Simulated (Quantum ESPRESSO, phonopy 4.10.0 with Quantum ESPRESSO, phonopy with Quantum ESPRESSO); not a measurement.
## WSe2, 1 layer: zone-centre modes from displaced atoms

Is this structure of WSe2, 1 layer stable at the zone centre?

Main program and level: Quantum ESPRESSO 7.5; DFT LDA, plane waves, GBRV ultrasoft pseudopotentials (first level).

## Step 1: Starting point

The cell holds 3 atoms: 1 W and 2 Se. Cell: a = 3.280 Å, b = 3.280 Å, c = 18.360 Å, α = 90.0°, β = 90.0°, γ = 120.0°. Vacuum lies along c.

## Step 2: The level's own cell, Quantum ESPRESSO LDA

A level has its own equilibrium cell, which is sought here; levels that aren't relaxed below take the first one's cell. Plane waves with GBRV ultrasoft potentials: the basis doesn't move with the atoms and converges with the cutoff.

The input, relax.py:

```python
import os
import numpy as np
from ase.io import read, write
from ase.calculators.espresso import Espresso, EspressoProfile
from ase.constraints import FixSymmetry
from ase.optimize import BFGS
from ase.filters import FrechetCellFilter

def calculator(label):
    return Espresso(profile=EspressoProfile(command='mpirun -n 8 pw.x -nk 8', pseudo_dir=os.path.abspath('pseudo')), directory=label,
                    pseudopotentials={'W': 'W.upf', 'Se': 'Se.upf'}, kpts=(9, 9, 1),
                    input_data=dict(ecutwfc=54.0, ecutrho=324.0, occupations='smearing', smearing='gaussian', degauss=0.002, conv_thr=1e-10,
                                    mixing_beta=0.7, electron_maxstep=200, tprnfor=True, tstress=True))

atoms = read('POSCAR')
atoms.set_constraint(FixSymmetry(atoms, symprec=1e-3))
atoms.calc = calculator('relax')
opt = BFGS(FrechetCellFilter(atoms, mask=[1, 1, 0, 0, 0, 1]), trajectory='relax.traj')
if not opt.run(fmax=0.002, steps=80):
    raise RuntimeError('relaxation not converged')
print('cell', atoms.cell.cellpar().round(4), 'volume per atom', round(atoms.get_volume() / len(atoms), 4))
```

The input, POSCAR:

```
W  Se
 1.0000000000000000
     1.6399999999999999   -2.8405633244129582    0.0000000000000000
     1.6399999999999999    2.8405633244129582    0.0000000000000000
     0.0000000000000000    0.0000000000000000   18.3599999999999994
 W   Se 
   1   2
Direct
  0.3333333333333334  0.6666666666666666  0.5000000000000000
  0.6666666666666666  0.3333333333333333  0.5915032679738562
  0.6666666666666666  0.3333333333333333  0.4084967320261438
```

Launch:

```console
python relax.py
```

What it wrote:

```text
[clock times left out]
Step          Energy          fmax
BFGS:    0    -3343.390981        0.474795
BFGS:    1    -3343.400997        0.344340
BFGS:    2    -3343.409728        0.071331
BFGS:    3    -3343.409897        0.053105
BFGS:    4    -3343.410394        0.025342
BFGS:    5    -3343.410428        0.006983
BFGS:    6    -3343.410429        0.000701
cell [  3.2477   3.2477  18.36    90.      90.     120.    ] volume per atom 55.9028
```

Wall time 93 s (8 MPI ranks of Intel Xeon at 2.60GHz (Ice Lake), shared host); 12 min of CPU time.

The steps of the relaxation:

| step | energy less that of the first step (eV) | largest force (eV/Å) | volume (Å³) |
| --- | --- | --- | --- |
| 1 | 0.0000 | 0.4418 | 171.06 |
| 2 | -0.0100 | 0.2840 | 170.29 |
| 3 | -0.0187 | 0.0713 | 168.50 |
| 4 | -0.0189 | 0.0531 | 168.46 |
| 5 | -0.0194 | 0.0080 | 167.95 |
| 6 | -0.0194 | 0.0061 | 167.76 |
| 7 | -0.0194 | 0.0007 | 167.71 |

| cell as run | before | after | change |
| --- | --- | --- | --- |
| a (Å) | 3.280 | 3.248 | -1.0 % |
| b (Å) | 3.280 | 3.248 | -1.0 % |

The atoms that moved most (Å, along periodic axes as changes of fractional coordinates times the final cell, across vacuum about the mean position):

| atom | dx | dy | dz | length |
| --- | --- | --- | --- | --- |
| Se2 | 0.000 | 0.000 | -0.013 | 0.013 |
| Se3 | 0.000 | 0.000 | 0.013 | 0.013 |

The relaxed structure:

```xyz
3
Lattice="1.6238 -2.8126 0.0000 1.6238 2.8126 0.0000 0.0000 0.0000 18.3600" Properties=species:S:1:pos:R:3
W     1.6238    0.9375    9.1800
Se    1.6238   -0.9375   10.8475
Se    1.6238   -0.9375    7.5125
```

Numbers from this step:

- area per atom: 3.045 Å²

The cutoff is raised for this step, since the stress converges more slowly than the forces and a low one would shrink the cell.

## Step 3: Displaced cells, Quantum ESPRESSO LDA (own cell)

At the zone centre all cells move alike, so single atoms of the unit cell are moved, by 0.02 Å along the few directions that symmetry leaves unlike. In this tall cell the chosen directions point almost along c, so the in-plane shifts are only some thousandths of an Å and the in-plane and shear modes carry more noise.

The input, forces.py:

```python
import os
import numpy as np
from ase.io import read, write
from ase.calculators.espresso import Espresso, EspressoProfile
from glob import glob

def calculator(label):
    return Espresso(profile=EspressoProfile(command='mpirun -n 8 pw.x -nk 8', pseudo_dir=os.path.abspath('pseudo')), directory=label,
                    pseudopotentials={'W': 'W.upf', 'Se': 'Se.upf'}, kpts=(9, 9, 1),
                    input_data=dict(ecutwfc=40.0, ecutrho=240.0, occupations='smearing', smearing='gaussian', degauss=0.002, conv_thr=1e-10,
                                    mixing_beta=0.7, electron_maxstep=200, tprnfor=True, tstress=False))

forces = []
for name in sorted(glob('POSCAR-*')):
    atoms = read(name, format='vasp')
    atoms.calc = calculator(name.replace('POSCAR', 'disp'))
    forces.append(atoms.get_forces())
    print(name, 'energy', round(atoms.get_potential_energy(), 6), 'eV  largest force', round(float(abs(forces[-1]).max()), 5), 'eV/A', flush=True)
np.save('forces.npy', np.array(forces))
```

The input, POSCAR:

```
W  Se
 1.0000000000000000
     1.6238488715323496   -2.8125887493074169    0.0000000000000000
     1.6238488715323500    2.8125887493074173    0.0000000000000000
     0.0000000000000000    0.0000000000000000   18.3599999999999959
 W   Se 
   1   2
Direct
  0.3333333333333334  0.6666666666666667  0.5000000000000000
  0.6666666666666666  0.3333333333333333  0.5908224000000000
  0.6666666666666666  0.3333333333333333  0.4091776000000000
```

The input, displace.py:

```python
import phonopy
from phonopy.interface.calculator import read_crystal_structure, write_supercells_with_displacements

cell, info = read_crystal_structure('POSCAR', interface_mode='vasp')
ph = phonopy.Phonopy(cell, supercell_matrix=[1, 1, 1], primitive_matrix='P')
ph.generate_displacements(distance=0.02)
write_supercells_with_displacements('vasp', ph.supercell, ph.supercells_with_displacements)
ph.save('phonopy_disp.yaml')
print(len(ph.supercells_with_displacements), 'displaced supercells of', len(ph.supercell), 'atoms')
```

Launch:

```console
python displace.py
python forces.py
```

What it wrote:

```text
POSCAR-001 energy -3343.325044 eV  largest force 0.60379 eV/A
POSCAR-002 energy -3343.327945 eV  largest force 0.32036 eV/A
POSCAR-003 energy -3343.327649 eV  largest force 0.34454 eV/A
```

The job ended after 40 s (8 MPI ranks).

The largest force components lie between 0.32 and 0.60 eV/Å. The forces are taken at 40 Ry, well under the cutoff of the relaxation, so they carry a larger basis error.

## Step 4: From forces to phonons, Quantum ESPRESSO LDA (own cell)

Forces over shifts give the constants, symmetry fills in the rest, and the drift of the forces is removed so that the acoustic modes vanish at Γ.

The input, phonons.py:

```python
import numpy as np
import phonopy

ph = phonopy.load('phonopy_disp.yaml', produce_fc=False, is_nac=False)
f = np.load('forces.npy')
ph.forces = f - f.mean(axis=1, keepdims=True)
ph.produce_force_constants()
ph.symmetrize_force_constants()
ph.run_qpoints([[0, 0, 0]])
print('THz', np.round(ph.qpoints.frequencies[0], 3))
ph.set_irreps([0, 0, 0], degeneracy_tolerance=0.05)
ph.show_irreps()
```

Launch:

```console
python phonons.py
```

What it wrote:

```text
THz [-0.    -0.     0.     5.285  5.285  7.52   7.52   7.552  9.392]

-------------------------------
  Irreducible representations
-------------------------------
q-point: [0. 0. 0.]
Point group: -6m2
Point group at q-point: -6m2

Original rotation matrices:

     1         2         3         4         5         6
 --------  --------  --------  --------  --------  --------
  1  0  0  -1  1  0   0 -1  0   1  0  0  -1  1  0   0 -1  0
  0  1  0  -1  0  0   1 -1  0   0  1  0  -1  0  0   1 -1  0
  0  0  1   0  0 -1   0  0  1   0  0 -1   0  0  1   0  0 -1

     7         8         9        10        11        12
 --------  --------  --------  --------  --------  --------
  0 -1  0   1  0  0  -1  1  0   0 -1  0   1  0  0  -1  1  0
 -1  0  0   1 -1  0   0  1  0  -1  0  0   1 -1  0   0  1  0
  0  0 -1   0  0  1   0  0 -1   0  0  1   0  0 -1   0  0  1

Transformation matrix:

 1.000  0.000  0.000
 0.000  1.000  0.000
 0.000  0.000  1.000

Rotation matrices after transformation matrix:

     E        S3        C3        sgh       C3        S3
 --------  --------  --------  --------  --------  --------
  1  0  0  -1  1  0   0 -1  0   1  0  0  -1  1  0   0 -1  0
  0  1  0  -1  0  0   1 -1  0   0  1  0  -1  0  0   1 -1  0
  0  0  1   0  0 -1   0  0  1   0  0 -1   0  0  1   0  0 -1

    C'2       sgv       C'2       sgv       C'2       sgv
 --------  --------  --------  --------  --------  --------
  0 -1  0   1  0  0  -1  1  0   0 -1  0   1  0  0  -1  1  0
 -1  0  0   1 -1  0   0  1  0  -1  0  0   1 -1  0   0  1  0
  0  0 -1   0  0  1   0  0 -1   0  0  1   0  0 -1   0  0  1

Character table:

  1 (  -0.000): Not found. Try adjusting tolerance value in IRREPS.
    ( 3,   0.0) ( 2, 180.0) ( 0,   0.0) ( 1,   0.0) ( 0,   0.0) ( 2, 180.0)
    ( 1, 180.0) ( 1,   0.0) ( 1, 180.0) ( 1,   0.0) ( 1, 180.0) ( 1,   0.0)

  4 (   5.285): E''
    ( 2,   0.0) ( 1,   0.0) ( 1, 180.0) ( 2, 180.0) ( 1, 180.0) ( 1,   0.0)
    ( 0,   0.0) ( 0,   0.0) ( 0,   0.0) ( 0,   0.0) ( 0,   0.0) ( 0,   0.0)

  6 (   7.520): Not found. Try adjusting tolerance value in IRREPS.
    ( 3,   0.0) ( 0,   0.0) ( 0,   0.0) ( 3,   0.0) ( 0,   0.0) ( 0,   0.0)
    ( 1,   0.0) ( 1,   0.0) ( 1,   0.0) ( 1,   0.0) ( 1,   0.0) ( 1,   0.0)

  9 (   9.392): A2''
    ( 1,   0.0) ( 1, 180.0) ( 1,   0.0) ( 1, 180.0) ( 1,   0.0) ( 1, 180.0)
    ( 1, 180.0) ( 1,   0.0) ( 1, 180.0) ( 1,   0.0) ( 1, 180.0) ( 1,   0.0)
```

Numbers from this step:

* highest optical zone-centre mode (no LO-TO term): 313.3 cm⁻¹
* lowest optical zone-centre mode: 176.3 cm⁻¹

No LO-TO term; unit eigenvectors of the mass-weighted matrix. Modes at Γ, with each element's share of the kinetic energy:

| mode | frequency (cm⁻¹) | W % | Se % |
| --- | --- | --- | --- |
| 1 | 0.0 | 54 | 46 |
| 2 | 0.0 | 54 | 46 |
| 3 | 0.0 | 54 | 46 |
| 4 | 176.3 | 0 | 100 |
| 5 | 176.3 | 0 | 100 |
| 6 | 250.8 | 46 | 54 |
| 7 | 250.8 | 46 | 54 |
| 8 | 251.9 | 0 | 100 |
| 9 | 313.3 | 46 | 54 |

Displacements in mode 5 (176.3 cm⁻¹), the largest set to 1:
```
W1   0.00  0.00  0.00
Se2  1.00 -0.03  0.00
Se3 -1.00  0.03  0.00
```

Displacements in mode 9 (313.3 cm⁻¹), the largest set to 1:
```
W1   0.00  0.00  0.86
Se2  0.00  0.00 -1.00
Se3  0.00  0.00 -1.00
```

The lowest optical mode at Γ lies at 176 cm⁻¹.

## Step 5: Relaxing the cell, Quantum ESPRESSO PBEsol

A level has its own equilibrium cell, which is sought here; levels that aren't relaxed below take the first one's cell. Plane waves with GBRV ultrasoft potentials: the basis doesn't move with the atoms and converges with the cutoff.

The potential files change with the level, under the same file names as before.

This step: DFT PBEsol, plane waves, GBRV ultrasoft pseudopotentials (Quantum ESPRESSO 7.5).

relax.py is that of step 2.

POSCAR is that of step 3.

Launch:

```console
python relax.py
```

What it wrote:

```text
[clock times left out]
Step          Energy          fmax
BFGS:    0    -3344.020129        0.324903
BFGS:    1    -3344.024593        0.230712
BFGS:    2    -3344.028385        0.043226
BFGS:    3    -3344.028489        0.041783
BFGS:    4    -3344.028843        0.025385
BFGS:    5    -3344.028882        0.007840
BFGS:    6    -3344.028884        0.000781
cell [  3.2702   3.2702  18.36    90.      90.     120.    ] volume per atom 56.6795
```

It took 98 s on 8 MPI ranks; 13 min of CPU time.

Step by step:

| step | energy less that of the first step (eV) | largest force (eV/Å) | volume (Å³) |
| --- | --- | --- | --- |
| 1 | 0.0000 | 0.2843 | 167.71 |
| 2 | -0.0045 | 0.1723 | 168.23 |
| 3 | -0.0083 | 0.0384 | 169.35 |
| 4 | -0.0084 | 0.0418 | 169.47 |
| 5 | -0.0087 | 0.0254 | 169.98 |
| 6 | -0.0088 | 0.0078 | 170.05 |
| 7 | -0.0088 | 0.0004 | 170.04 |

| cell as run | before | after | change |
| --- | --- | --- | --- |
| a (Å) | 3.248 | 3.270 | +0.7 % |
| b (Å) | 3.248 | 3.270 | +0.7 % |

Final coordinates:

```
W Se
1.0
     1.63509   -2.83206    0.00000
     1.63509    2.83206    0.00000
     0.00000    0.00000   18.36000
W Se
1 2
Direct
  0.33333 0.66667 0.50000
  0.66667 0.33333 0.59119
  0.66667 0.33333 0.40881
```

Numbers from this step:

```yaml
area_per_atom: 3.087 Å²
```

The cutoff is raised for this step, since the stress converges more slowly than the forces and a low one would shrink the cell.

## Step 6: Forces on displaced atoms, Quantum ESPRESSO PBEsol (own cell)

In this tall cell the chosen directions point almost along c, so the in-plane shifts are only some thousandths of an Å and the in-plane and shear modes carry more noise.

forces.py is that of step 3.

The input, POSCAR:

```
W  Se
 1.0000000000000000
     1.6350917001633412   -2.8320618997170839    0.0000000000000000
     1.6350917001633412    2.8320618997170839    0.0000000000000000
     0.0000000000000000    0.0000000000000000   18.3599999999999959
 W   Se 
   1   2
Direct
  0.3333333333333333  0.6666666666666666  0.5000000000000000
  0.6666666666666666  0.3333333333333333  0.5911932000000000
  0.6666666666666666  0.3333333333333333  0.4088068000000000
```

displace.py is that of step 3.

Launch:

```console
python displace.py
python forces.py
```

What it wrote:

```text
POSCAR-001 energy -3343.945693 eV  largest force 0.58838 eV/A
POSCAR-002 energy -3343.948515 eV  largest force 0.31102 eV/A
POSCAR-003 energy -3343.948203 eV  largest force 0.33681 eV/A
```

Wall time 41 s (8 MPI ranks); 5.3 min of CPU time.

The largest force components lie between 0.31 and 0.59 eV/Å. The forces are taken at 40 Ry, well under the cutoff of the relaxation, so they carry a larger basis error.

## Step 7: Force constants by phonopy, Quantum ESPRESSO PBEsol (own cell)

phonons.py is that of step 4.

Launch:

```console
python phonons.py
```

What it wrote:

```text
THz [-0.     0.     0.     5.209  5.209  7.413  7.413  7.455  9.272]

-------------------------------
  Irreducible representations
-------------------------------
q-point: [0. 0. 0.]
Point group: -6m2
Point group at q-point: -6m2

Original rotation matrices:

     1         2         3         4         5         6
 --------  --------  --------  --------  --------  --------
  1  0  0  -1  1  0   0 -1  0   1  0  0  -1  1  0   0 -1  0
  0  1  0  -1  0  0   1 -1  0   0  1  0  -1  0  0   1 -1  0
  0  0  1   0  0 -1   0  0  1   0  0 -1   0  0  1   0  0 -1

     7         8         9        10        11        12
 --------  --------  --------  --------  --------  --------
  0 -1  0   1  0  0  -1  1  0   0 -1  0   1  0  0  -1  1  0
 -1  0  0   1 -1  0   0  1  0  -1  0  0   1 -1  0   0  1  0
  0  0 -1   0  0  1   0  0 -1   0  0  1   0  0 -1   0  0  1

Transformation matrix:

 1.000  0.000  0.000
 0.000  1.000  0.000
 0.000  0.000  1.000

Rotation matrices after transformation matrix:

     E        S3        C3        sgh       C3        S3
 --------  --------  --------  --------  --------  --------
  1  0  0  -1  1  0   0 -1  0   1  0  0  -1  1  0   0 -1  0
  0  1  0  -1  0  0   1 -1  0   0  1  0  -1  0  0   1 -1  0
  0  0  1   0  0 -1   0  0  1   0  0 -1   0  0  1   0  0 -1

    C'2       sgv       C'2       sgv       C'2       sgv
 --------  --------  --------  --------  --------  --------
  0 -1  0   1  0  0  -1  1  0   0 -1  0   1  0  0  -1  1  0
 -1  0  0   1 -1  0   0  1  0  -1  0  0   1 -1  0   0  1  0
  0  0 -1   0  0  1   0  0 -1   0  0  1   0  0 -1   0  0  1

Character table:

  1 (  -0.000): Not found. Try adjusting tolerance value in IRREPS.
    ( 3,   0.0) ( 2, 180.0) ( 0,   0.0) ( 1,   0.0) ( 0,   0.0) ( 2, 180.0)
    ( 1, 180.0) ( 1,   0.0) ( 1, 180.0) ( 1,   0.0) ( 1, 180.0) ( 1,   0.0)

  4 (   5.209): E''
    ( 2,   0.0) ( 1,   0.0) ( 1, 180.0) ( 2, 180.0) ( 1, 180.0) ( 1,   0.0)
    ( 0,   0.0) ( 0,   0.0) ( 0,   0.0) ( 0,   0.0) ( 0,   0.0) ( 0,   0.0)

  6 (   7.413): Not found. Try adjusting tolerance value in IRREPS.
    ( 3,   0.0) ( 0,   0.0) ( 0,   0.0) ( 3,   0.0) ( 0,   0.0) ( 0,   0.0)
    ( 1,   0.0) ( 1,   0.0) ( 1,   0.0) ( 1,   0.0) ( 1,   0.0) ( 1,   0.0)

  9 (   9.272): A2''
    ( 1,   0.0) ( 1, 180.0) ( 1,   0.0) ( 1, 180.0) ( 1,   0.0) ( 1, 180.0)
    ( 1, 180.0) ( 1,   0.0) ( 1, 180.0) ( 1,   0.0) ( 1, 180.0) ( 1,   0.0)
```

Numbers from this step:

| Quantity | Value |
| --- | --- |
| highest optical zone-centre mode (no LO-TO term) | 309.3 cm⁻¹ |
| lowest optical zone-centre mode | 173.8 cm⁻¹ |

No LO-TO term; unit eigenvectors of the mass-weighted matrix. The modes at Γ (shares of kinetic energy by element, %):

| mode | frequency (cm⁻¹) | W % | Se % |
| --- | --- | --- | --- |
| 1 | 0.0 | 54 | 46 |
| 2 | 0.0 | 54 | 46 |
| 3 | 0.0 | 54 | 46 |
| 4 | 173.8 | 0 | 100 |
| 5 | 173.8 | 0 | 100 |
| 6 | 247.3 | 46 | 54 |
| 7 | 247.3 | 46 | 54 |
| 8 | 248.7 | 0 | 100 |
| 9 | 309.3 | 46 | 54 |

The highest optical mode goes from 313 cm⁻¹ in the first level to 309 cm⁻¹, in a cell 1.4 % larger, which alone would push it that way.

## Step 8: Side by side: Quantum ESPRESSO LDA GBRV ultrasoft 40 (own cell) and Quantum ESPRESSO PBEsol GBRV ultrasoft 40 (own cell)

Modes are matched by rank at each shared wavevector, so modes of unlike symmetry can be paired where their order differs.

Numbers from this step:

```yaml
root_mean_square_difference: 3.29 cm⁻¹
largest_difference: 4 cm⁻¹
```

Mode numbers are those of the first run; the acoustic modes at Γ are left out. Frequencies side by side, by row:

| q (reciprocal lattice) | mode | Quantum ESPRESSO LDA GBRV ultrasoft 40 (own cell) (cm⁻¹) | Quantum ESPRESSO PBEsol GBRV ultrasoft 40 (own cell) (cm⁻¹) |
| --- | --- | --- | --- |
| 0 0 0 | 4 | 176.3 | 173.8 |
| 0 0 0 | 5 | 176.3 | 173.8 |
| 0 0 0 | 6 | 250.8 | 247.3 |
| 0 0 0 | 7 | 250.8 | 247.3 |
| 0 0 0 | 8 | 251.9 | 248.7 |
| 0 0 0 | 9 | 313.3 | 309.3 |

The largest difference on the solved modes is 4.0 cm⁻¹, 1.3 % of the first level's highest frequency, between 313 and 309 cm⁻¹ as paired by rank.

## Step 9: All levels side by side

Results and cost are set side by side.

Optical modes at the zone centre, no LO-TO term; the CPU times of displaced-cell rows hold their relaxation where they had one. Levels:

| level | volume (Å³/atom) | highest (cm⁻¹) | median (cm⁻¹) | lowest optical (cm⁻¹) | imaginary modes | CPU time (s) |
| --- | --- | --- | --- | --- | --- | --- |
| Quantum ESPRESSO LDA GBRV ultrasoft 40 (own cell) | 55.9 | 313.3 | 250.8 | 176.3 | 0 | 1034 |
| Quantum ESPRESSO PBEsol GBRV ultrasoft 40 (own cell) | 56.68 | 309.3 | 247.3 | 173.8 | 0 | 1079 |

The highest mode spans 309.3 to 313.3 cm⁻¹ over the rows.

## Step 10: Outcome

```
space group after relaxation                                                          : P-6m2
highest and lowest optical mode, Quantum ESPRESSO LDA GBRV ultrasoft 40 (own cell)    : 313 and 176 cm⁻¹
highest and lowest optical mode, Quantum ESPRESSO PBEsol GBRV ultrasoft 40 (own cell) : 309 and 174 cm⁻¹
highest optical zone-centre mode (no LO-TO term) (first level)                        : 313.3 cm⁻¹
```

What this shows: With Quantum ESPRESSO LDA the optical modes of WSe2 at the zone centre run from 176 to 313 cm⁻¹, so it is stable at Γ. Each in its own relaxed cell, Quantum ESPRESSO PBEsol GBRV ultrasoft 40 misses Quantum ESPRESSO LDA GBRV ultrasoft 40 by 1.1 % of its highest frequency (root mean square). Where modes are paired by rank, a crossing of modes can hide larger changes than these shares show. No row of the table has an imaginary mode at the zone centre; other wavevectors were not solved. These are harmonic frequencies at zero temperature: anharmonic shifts and linewidths and thermal expansion are left out. Spin-orbit coupling is left out, which can matter for the heavy elements here. The sheet is repeated along c with vacuum between and no cut of the Coulomb interaction. The cell holds a single layer. Volumes include the vacuum, so their changes are changes of area.

[Host names and launcher messages were left out of these logs when they were recorded.]

[Logs are printed without paths, hosts, clocks, repeated set-up lines and the standing remarks that a program may print on its own settings, such as how far it seeks lower states.]

[Hosts, paths, dates, database ids (printed as entryN), source tags and the programs' standing remarks are cut or masked in the printed files.]
